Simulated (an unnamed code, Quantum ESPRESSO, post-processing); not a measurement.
# Ballistic transmission: C2 chain between two Ti chains, part 4 of 4

Wanted: the transmission near the Fermi level and the conductance of this junction: C2 chain between two Ti chains.

Quantum ESPRESSO 7.5; plane-wave DFT, PBEsol, GBRV ultrasoft pseudopotentials; cross-check by the unnamed code with PAW datasets.

So far. Step 3 (Transmission with pwcond.x): At no point does T exceed the number of channels. That doesn't clear the run: at some energies its lead has fewer channels than the second code's. Step 5 (The open system, with ikind = 2): The message: “init_orbitals (1): Too big atomic spheres”. ikind = 2 asks for a second, right-hand lead, for which no boundary (bdr) or run was given; ikind = 1 fits one lead on both sides.

### Step 6. The same in the unnamed code

As a check, the same structure is run in the unnamed code.

Level of this step: plane-wave DFT, PBEsol, unnamed-code PAW (unnamed code).

input.yaml

```yaml
crystal:
  lattice:
    - [7.5, 0.0, 0.0]
    - [0.0, 7.5, 0.0]
    - [0.0, 0.0, 34.5282]
  atoms:
    - { symbol: Ti, position: [0.5, 0.5, 0.0] }
    - { symbol: Ti, position: [0.5, 0.5, 0.0666122184] }
    - { symbol: Ti, position: [0.5, 0.5, 0.1332244368] }
    - { symbol: Ti, position: [0.5, 0.5, 0.1998366553] }
    - { symbol: Ti, position: [0.5, 0.5, 0.2664488737] }
    - { symbol: Ti, position: [0.5, 0.5, 0.3330610921] }
    - { symbol: Ti, position: [0.5, 0.5, 0.3996733105] }
    - { symbol: C, position: [0.5, 0.5, 0.4488823628] }
    - { symbol: C, position: [0.5, 0.5, 0.4845054188] }
    - { symbol: Ti, position: [0.5, 0.5, 0.5337144711] }
    - { symbol: Ti, position: [0.5, 0.5, 0.6003266895] }
    - { symbol: Ti, position: [0.5, 0.5, 0.6669389079] }
    - { symbol: Ti, position: [0.5, 0.5, 0.7335511263] }
    - { symbol: Ti, position: [0.5, 0.5, 0.8001633447] }
    - { symbol: Ti, position: [0.5, 0.5, 0.8667755632] }
    - { symbol: Ti, position: [0.5, 0.5, 0.9333877816] }
kpoints:
  mp_grid: { grid: [1, 1, 4] }
hamiltonian:
  xc: pbesol
scf:
  occupations: { method: fermi_dirac, width: 0.1 }
  convergence: { dr2_threshold: 1.0e-08 }
output:
  transmission:
    leads: [[0, 1]]
    e_range: [-2.0, 2.0]
    de: 0.05
    kmesh: [1, 1]
    reduced_basis: true
  write_potential: true
  write_density: true
  volumetric_format: npy
  elf: true
```

Launch:

```sh
dft run input.yaml --threads 4 --pin off --max-ram 8192MiB --backend cpu --events-out ev --progress --plain --runs-dir out
```

Numbers of over 12 decimals in the logs are rounded to 6 here.

The program printed:

```text
Engine: dft, aarch64-unknown-linux-gnu
Pseudopotentials: kind: paw
Pseudopotential: Ti, paw, valence charge 12, recommended cutoff 420 eV (normal), Ti.paw
Pseudopotential: C, paw, valence charge 4, recommended cutoff 420 eV (normal), C.paw
Functional definition: PBEsol
  exchange = pbesol_x
  correlation = pbesol_c
Crystal: 16 atoms, lattice volume = 1942.211 Å³
Basis set: ecut = 420 eV, 37963 PW (Γ)
Bands: 106, of which v1, the nominal top of the filled ones, is band 88 counted from 1 (87 counted from 0)
Symmetry: 16 space group operations
Space group: P4/mmm (ITA 123), of the structure as read, at distance tolerance 1.2e-4 Å
k-points: 3 of 4
Non-local potential: Ti, projectors of the file, l = 0: 3, l = 1: 2, l = 2: 3, l = 3: 1
Non-local potential: C, projectors of the file, l = 0: 2, l = 1: 2, l = 2: 1
PAW form: soft (Blöchl's): semilocal exchange-correlation on the pseudo side does not see the compensation charge
PAW frozen core: Ti, regenerated for the run's functional, and the local potential with it (the file was generated under x = pbe(κ = 0.804, μ = 0.219515), c = pbe(β = 0.066725))
PAW frozen core: C, regenerated for the run's functional, and the local potential with it (the file was generated under x = pbe(κ = 0.804, μ = 0.219515), c = pbe(β = 0.066725))
PAW one-centre angular grid: Ti, 590 points (default); XC on 64 Gauss nodes
PAW one-centre angular grid: C, 110 points (default); XC on 64 Gauss nodes
Initial density: superposition of atomic densities (neutral atoms: chi_scale 0, normalization atom), corrected by the library's trained network
Initial wavefunctions: pseudopotential atomic-orbital guess
Functional: x = pbesol(κ = 0.804, μ = 0.123457), c = pbesol(β = 0.046)
SCF iter   1: F=—  HF=-35071.199318 eV  |F-HF|=—  |Δ(HF+E_count)|=         —  Δρ=1.66e-2  dr2=5.56e1  ethr=1.77e-3  ⟨swp⟩=8.7  Hψ=3075  notcnv=0
automatic band count: the SCF goes on with 124 bands, as 106 were too few: the levels above may hold too much charge
preconditioner: auto → LDOS  [metal: Δε(μ)=0.035 eV  Ē_g=2.055 eV  σ=0.100 eV  W_gap=0.09  n_scr=184 (ndim 8)  ℏωp=6.6 eV  f_vac=0.606  D(μ)=50.41/eV (n_scr^D=330)  β→1.0]
SCF iter   2: F=—  HF=-35070.969719 eV  |F-HF|=—  |Δ(HF+E_count)|=   2.30e-1  Δρ=6.13e-3  dr2=2.41e0  ethr=1.77e-3  ⟨swp⟩=3.0  Hψ=634  notcnv=0
SCF iter   3: F=—  HF=-35070.911009 eV  |F-HF|=—  |Δ(HF+E_count)|=   5.87e-2  Δρ=4.56e-3  dr2=1.09e0  ethr=1.37e-3  ⟨swp⟩=2.0  Hψ=573  notcnv=0
SCF iter   4: F=—  HF=-35070.839476 eV  |F-HF|=—  |Δ(HF+E_count)|=   7.15e-2  Δρ=1.13e-3  dr2=8.97e-2  ethr=6.22e-4  ⟨swp⟩=2.0  Hψ=378  notcnv=0
SCF iter   5: F=—  HF=-35070.838032 eV  |F-HF|=—  |Δ(HF+E_count)|=   1.44e-3  Δρ=4.61e-4  dr2=9.02e-3  ethr=5.10e-5  ⟨swp⟩=2.0  Hψ=434  notcnv=0
SCF iter   6: F=—  HF=-35070.837552 eV  |F-HF|=—  |Δ(HF+E_count)|=   4.80e-4  Δρ=2.16e-4  dr2=2.14e-3  ethr=5.12e-6  ⟨swp⟩=2.0  Hψ=485  notcnv=0
SCF iter   7: F=—  HF=-35070.837532 eV  |F-HF|=—  |Δ(HF+E_count)|=   2.00e-5  Δρ=8.64e-5  dr2=4.87e-4  ethr=1.21e-6  ⟨swp⟩=2.0  Hψ=474  notcnv=0
SCF iter   8: F=—  HF=-35070.837549 eV  |F-HF|=—  |Δ(HF+E_count)|=   1.73e-5  Δρ=4.70e-5  dr2=1.16e-4  ethr=2.77e-7  ⟨swp⟩=2.0  Hψ=490  notcnv=0
SCF iter   9: F=—  HF=-35070.837523 eV  |F-HF|=—  |Δ(HF+E_count)|=   2.67e-5  Δρ=1.95e-5  dr2=1.67e-5  ethr=6.61e-8  ⟨swp⟩=2.0  Hψ=431  notcnv=0
SCF iter  10: F=—  HF=-35070.837498 eV  |F-HF|=—  |Δ(HF+E_count)|=   2.45e-5  Δρ=1.06e-5  dr2=4.85e-6  ethr=9.48e-9  ⟨swp⟩=2.0  Hψ=480  notcnv=0
SCF iter  11: F=—  HF=-35070.836858 eV  |F-HF|=—  |Δ(HF+E_count)|=   6.40e-4  Δρ=4.52e-6  dr2=9.94e-7  ethr=2.76e-9  ⟨swp⟩=2.0  Hψ=451  notcnv=0
SCF iter  12: F=—  HF=-35070.836858 eV  |F-HF|=—  |Δ(HF+E_count)|=   8.45e-9  Δρ=1.72e-6  dr2=1.23e-7  ethr=5.65e-10  ⟨swp⟩=2.0  Hψ=459  notcnv=0
SCF iter  13: F=—  HF=-35070.836858 eV  |F-HF|=—  |Δ(HF+E_count)|=   7.83e-9  Δρ=8.65e-7  dr2=2.79e-8  ethr=7.00e-11  ⟨swp⟩=2.0  Hψ=520  notcnv=0
SCF iter  14: F=-35070.836858 eV  HF=-35070.836858 eV  |F-HF|=1.91e-9  |Δ(HF+E_count)|=   2.46e-9  Δρ=2.59e-7  dr2=3.21e-9  ethr=5.68e-12  ⟨swp⟩=2.3  Hψ=657  notcnv=0
SCF 1 converged in 14 iterations: F = -35070.836858 eV  dr2 = 3.21e-9
  greatest PAW one-centre occupation: 0.999 electrons in one spin orbital (limit 2), on the Ti atom at site 10 (counted from 0), in its partial waves of l = 0
transmission: 43 of 258 steps passed
transmission: 86 of 258 steps passed
[...]
transmission: 258 of 258 steps passed
WARN: The output density's exchange-correlation potential varies sharply where the density is thin. Do not read a vacuum level from v_tot or v_xc, or from such a field of the output density. On a cell that repeats whose density bears no net charge and no dipole along the vacuum's axis use v_es (v_loc + v_h of the components); under efield.dipole_correction with no amplitude use v_es + v_field, which holds any externa [...]
SCF converged after 14 iterations
Free energy (F): -35070.836858 eV
Harris-Foulkes:  -35070.836858 eV  (|F-HF|=1.91e-9)
Internal energy: -35069.165534 eV  (E = F + TS)
E sigma→0 (E₀):  -35070.001196 eV
Entropy (-TS):   -1.671324 eV (-104.458 meV/atom)
Fermi energy:    -1.298964 eV
--- Per-component energies (eV) ---
  E_band       = -4698.211721
  E_kinetic    = 4010.529069
  E_local      = -36342.355625  (includes V_loc(G=0)·N_el)
  E_nonlocal   = 260.421276
  E_hartree    = 15796.457008
  E_xc         = -1404.036511
  E_vxc        = -1759.357643  (∫ρ·V_xc dr)
  E_paw        = -14543.010401  (= ΣΔE_a)
  E_vpaw       = -2460.361295  (= ΣTr[D̂ρ^β])
  E_aug_tail   = 0.001611  (compensation charges beyond the density's cutoff)
  E_ewald      = -2849.165544
  E_core_change = 1.993581  (= ΣΔE_core)
  E_smearing   = -1.671324  (= −TS)
  E_closure    = 0.000000  (closes the sum)
  Σ components = -35070.836858   (vs F -35070.836858, Δ=0.00e0)
--- Band table (eV) ---
  k-point 0: bands = [... 84 lower, -1.3362, -1.2906, -1.2726, -1.2302, -1.2213, -1.1690, -1.1690, -1.1651, ... 32 higher]
  k-point 1: bands = [... 84 lower, -1.3360, -1.3169, -1.3169, -1.2915, -1.2724, -1.2310, -1.2196, -1.1636, ... 32 higher]
  k-point 2: bands = [... 84 lower, -1.4613, -1.4613, -1.3358, -1.2923, -1.2722, -1.2317, -1.2179, -1.1763, ... 32 higher]
--- Transmission ---
  basis      : 497 plane waves across, 43 finite elements along
  points     : 1, standing for a mesh of 1 x 1
  energies   : 81 from -2.000000 to 2.000000 eV about the Fermi level, 0.050000 eV apart; the leads are filled to 0.000000 eV, and channels, transmission and decay are at 0.000000 eV
  crystal 0  : Ti1, at the sites [0, 1], period 2.3000 Å, over 32.20 Å; its Hamiltonian steps by up to 22.3 meV
    offset         : up to 0.0000 Å between an atom of the period and one for which it stands
    channels       : 5.000000e0 a spin
    conductance    : none, the energies end too early or step too widely for 300 K: set another output.transmission.e_range or a lower de, or, where they end at an eighth of basis.ecutwfc, a higher one
  junction   : crystal 0 to crystal 0, -0.45 to 31.78 Å
    transmission   : 2.047663e0 a spin
    error estimate : 7.875098e-5 a spin from the reduction of the transverse basis, at the most 6.263135e-4 at 1.200000 eV
    conductance    : none, the energies end too early or step too widely for 300 K: set another output.transmission.e_range or a lower de, or, where they end at an eighth of basis.ecutwfc, a higher one
```

It took 66 s on 4 threads of Arm Neoverse V2, shared host; peak memory 3.7 GiB.

This step gave:

| Property | Result |
| --- | --- |
| free energy | -35070.8369 eV |
| energy at zero smearing | -35070.0012 eV |
| smearing term TS | 1.671 eV |
| Fermi energy | -1.299 eV |
| symmetry operations | 16 |
| transmission at the Fermi level, one spin | 2.048 |
| lead channels at the Fermi level, one spin | 5 |
| step of the lead's Hamiltonian over a period | 22.3 meV |

Per spin. Transmission against energy, zero at the Fermi level:

| energy (eV) | transmission |
| --- | --- |
| -2.000 | 0.0267 |
| -1.800 | 0.0276 |
| -1.600 | 0.0243 |
| -1.400 | 0.0164 |
| -1.200 | 2.00 |
| -1.000 | 2.00 |
| -0.800 | 2.02 |
| -0.600 | 1.95 |
| -0.400 | 1.92 |
| -0.200 | 2.00 |
| 0.000 | 2.05 |
| 0.050 | 2.05 |
| 0.200 | 2.03 |
| 0.400 | 1.98 |
| 0.600 | 1.97 |
| 0.800 | 1.94 |
| 1.000 | 1.67 |
| 1.200 | 0.782 |
| 1.400 | 0.0965 |
| 1.600 | 0.0963 |
| 1.800 | 0.0935 |
| 2.000 | 0.0877 |

Per spin. The open channels by energy, zero at the Fermi level:

| energy (eV) | open channels |
| --- | --- |
| -2.00 | 1 |
| -1.85 | 1 |
| -1.70 | 1 |
| -1.60 | 1 |
| -1.45 | 1 |
| -1.30 | 3 |
| -1.15 | 3 |
| -1.05 | 3 |
| -0.90 | 4 |
| -0.75 | 4 |
| -0.60 | 4 |
| -0.50 | 4 |
| -0.35 | 4 |
| -0.20 | 4 |
| -0.05 | 5 |
| 0.00 | 5 |
| 0.05 | 6 |
| 0.20 | 6 |
| 0.35 | 6 |
| 0.50 | 6 |
| 0.60 | 6 |
| 0.75 | 6 |
| 0.90 | 6 |
| 1.05 | 6 |
| 1.15 | 6 |
| 1.30 | 4 |
| 1.45 | 4 |
| 1.60 | 4 |
| 1.70 | 2 |
| 1.85 | 2 |
| 2.00 | 2 |

Electrostatic potential energy in the ca plane at fractional y = 0.500, with atoms of Ti and C within 0.2 Å of it. With pseudopotentials it is smooth inside the atoms' cores, unlike the true potential.

Ten even steps from '0' (-39 eV) to '9' (3 eV), each cell a mean:
```
99999999999999999999999999999999999999999999
99999999999999999999999999999999999999999999
99999999999999999999999999999999999999999999
99999999999999999999999999999999999999999999
99999999999999999999999999999999999999999999
99999999999999999999999999999999999999999999
87889887889887889987789999999998778998878898
44678754578754468864458888888886446886445787
00267410147520036630026512521462003663002575
00146200036400015510004100000130001551000463
00157300037410026620014200200241002562001474
21478621368731257752137756765774124775213686
66788876788876688876678999999987667888667888
88899988899988899998889999999998889999888999
99999999999999999999999999999999999999999999
99999999999999999999999999999999999999999999
99999999999999999999999999999999999999999999
99999999999999999999999999999999999999999999
99999999999999999999999999999999999999999999
99999999999999999999999999999999999999999999
```
Columns run along c (16.0 Å, from fractional 0.19 to 0.66 of the cell; values clipped at the 3rd and 97th percentile), rows up along a (7.5 Å). Atoms in or near the plane, at fractional coordinates: Ti at (0.20, 0.50), Ti at (0.27, 0.50), Ti at (0.33, 0.50), Ti at (0.40, 0.50), C at (0.45, 0.50), C at (0.48, 0.50), Ti at (0.53, 0.50), Ti at (0.60, 0.50).

Valence density in the ca plane at fractional y = 0.500, with atoms of Ti and C within 0.2 Å of it. It is the smooth field of the valence electrons, not physical close to the nuclei.

Values in units of 1e0 e/Å³, 11 rows by 16 columns, each cell a mean:
```
0.0 0.0 0.0 0.0 0.0 0.0 0.0 0.0 0.0 0.0 0.0 0.0 0.0 0.0 0.0 0.0
0.0 0.0 0.0 0.0 0.0 0.0 0.0 0.0 0.0 0.0 0.0 0.0 0.0 0.0 0.0 0.0
0.0 0.0 0.0 0.0 0.0 0.0 0.0 0.0 0.0 0.0 0.0 0.0 0.0 0.0 0.0 0.0
0.1 0.1 0.1 0.1 0.1 0.1 0.1 0.1 0.1 0.1 0.1 0.1 0.1 0.1 0.1 0.1
3.3 0.5 3.1 1.1 2.0 2.2 0.9 3.2 0.9 1.1 1.0 2.3 1.9 1.1 3.0 0.5
7.8 1.0 7.2 2.5 4.6 5.1 2.1 7.4 1.7 2.2 1.8 5.3 4.6 2.5 7.1 1.0
1.5 0.3 1.4 0.6 1.0 1.0 0.5 1.5 0.5 0.6 0.6 1.1 0.9 0.6 1.4 0.3
0.1 0.1 0.1 0.1 0.1 0.1 0.1 0.1 0.1 0.1 0.1 0.0 0.1 0.1 0.1 0.1
0.0 0.0 0.0 0.0 0.0 0.0 0.0 0.0 0.0 0.0 0.0 0.0 0.0 0.0 0.0 0.0
0.0 0.0 0.0 0.0 0.0 0.0 0.0 0.0 0.0 0.0 0.0 0.0 0.0 0.0 0.0 0.0
0.0 0.0 0.0 0.0 0.0 0.0 0.0 0.0 0.0 0.0 0.0 0.0 0.0 0.0 0.0 0.0
```
Columns run along c (16.0 Å, from fractional 0.19 to 0.66 of the cell), rows up along a (7.5 Å). Atoms in or near the plane, at fractional coordinates: Ti at (0.20, 0.50), Ti at (0.27, 0.50), Ti at (0.33, 0.50), Ti at (0.40, 0.50), C at (0.45, 0.50), C at (0.48, 0.50), Ti at (0.53, 0.50), Ti at (0.60, 0.50).

The unnamed code finds T = 2.05 against pwcond's 2.02.

### Step 7. All levels side by side

All levels:

| step | T at the Fermi level (per spin) | conductance (G0) | r.m.s. T(E) from the first | CPU time of the step (s) | peak memory (GiB) |
| --- | --- | --- | --- | --- | --- |
| unnamed code | 2.048 | - | 0 | 241.4 | 3.703 |
| pwcond | 2.018 | 2.018 | 0.2052 | - | - |
| pwcond, changed setting | 2.038 | 2.038 | 0.1579 | - | - |

Per spin. The transmission by energy, zero at the Fermi level:

| energy (eV) | unnamed code | pwcond | pwcond, changed setting |
| --- | --- | --- | --- |
| -2.00 | 0.0267 | 0.0277 | 0.0305 |
| -1.90 | 0.0277 | 0.0284 | 0.0314 |
| -1.80 | 0.0276 | 0.0281 | 0.0313 |
| -1.70 | 0.0265 | 0.0268 | 0.0300 |
| -1.60 | 0.0243 | 0.0242 | 0.0275 |
| -1.50 | 0.0209 | 0.0202 | 0.0235 |
| -1.40 | 0.0164 | 0.0151 | 0.0184 |
| -1.20 | 2.00 | 2.00 | 2.01 |
| -1.10 | 1.99 | 2.00 | 2.00 |
| -1.00 | 2.00 | 2.01 | 2.00 |
| -0.90 | 2.02 | 2.02 | 2.01 |
| -0.80 | 2.02 | 2.02 | 2.02 |
| -0.70 | 1.99 | 1.99 | 2.02 |
| -0.60 | 1.95 | 1.91 | 1.98 |
| -0.50 | 1.91 | 1.87 | 1.91 |
| -0.40 | 1.92 | 1.89 | 1.87 |
| -0.30 | 1.96 | 1.96 | 1.89 |
| -0.20 | 2.00 | 2.02 | 1.97 |
| -0.10 | 2.03 | 2.04 | 2.02 |
| 0.00 | 2.05 | 2.02 | 2.04 |
| 0.10 | 2.05 | 2.01 | 2.02 |
| 0.20 | 2.03 | 1.87 | 2.02 |
| 0.30 | 2.00 | 1.90 | 1.87 |
| 0.40 | 1.98 | 1.93 | 1.90 |
| 0.50 | 1.97 | 1.95 | 1.92 |
| 0.60 | 1.97 | 1.98 | 1.95 |
| 0.70 | 1.97 | 1.96 | 1.96 |
| 0.80 | 1.94 | 1.89 | 1.92 |
| 0.90 | 1.85 | 1.75 | 1.80 |
| 1.00 | 1.67 | 1.56 | 1.60 |
| 1.10 | 1.40 | 1.24 | 1.31 |
| 1.20 | 0.782 | 0.0958 | 0.439 |
| 1.40 | 0.0965 | 0.0105 | 0.101 |
| 1.50 | 0.0968 | 0.112 | 0.0920 |
| 1.60 | 0.0963 | 0.107 | 0.129 |
| 1.70 | 0.0953 | 0.102 | 0.116 |
| 1.80 | 0.0935 | 0.0972 | 0.110 |
| 1.90 | 0.0909 | 0.0922 | 0.105 |
| 2.00 | 0.0877 | 0.0875 | 0.0995 |

### Step 8. Worked from the printed numbers

G = 2.02 × 77.48 µS = 156 µS a cell, a resistance of 6.39 kΩ.

### Step 9. Outcome

```
conductance from T at the Fermi level, a cell (G₀ = 2e²/h) : 2.02 G₀
lead channels per spin                                     : 6.00
the same conductance by unnamed                            : 2.05 G₀
```

The junction conducts 2.02 G₀ a cell at the Fermi level (PBEsol, GBRV ultrasoft). At the Fermi level the junction passes 34 % of what the leads offer. At the Fermi level pwcond and the unnamed code differ by 1.4 %, a close match. Over -2 to 2 eV, T lies between 0.011 and 2.0 per spin. A band edge of the second code's lead lies within 0.06 eV of the Fermi level, so the channel count there hangs on small shifts and on temperature. pwcond's lead, cut out of the junction cell, has fewer channels than the unnamed code's near 0.7 and 1.4 eV, so its T is in doubt there. The geometry is as built, not relaxed, and the leads are short. The chain ran without spin polarisation; chains of d metals can be magnetic.

[Logs are printed without paths, hosts, clocks, repeated set-up lines and the standing remarks that a program may print on its own settings, such as how far it seeks lower states.]

[Hosts, paths, dates, database ids (printed as entryN), source tags and the programs' standing remarks are cut or masked in the printed files.]

[Maps of the electrostatic potential energy from the unnamed code leave out the sawtooth potential of an applied field or a dipole correction, so their vacuum need not be flat; planar profiles and work functions include it.]
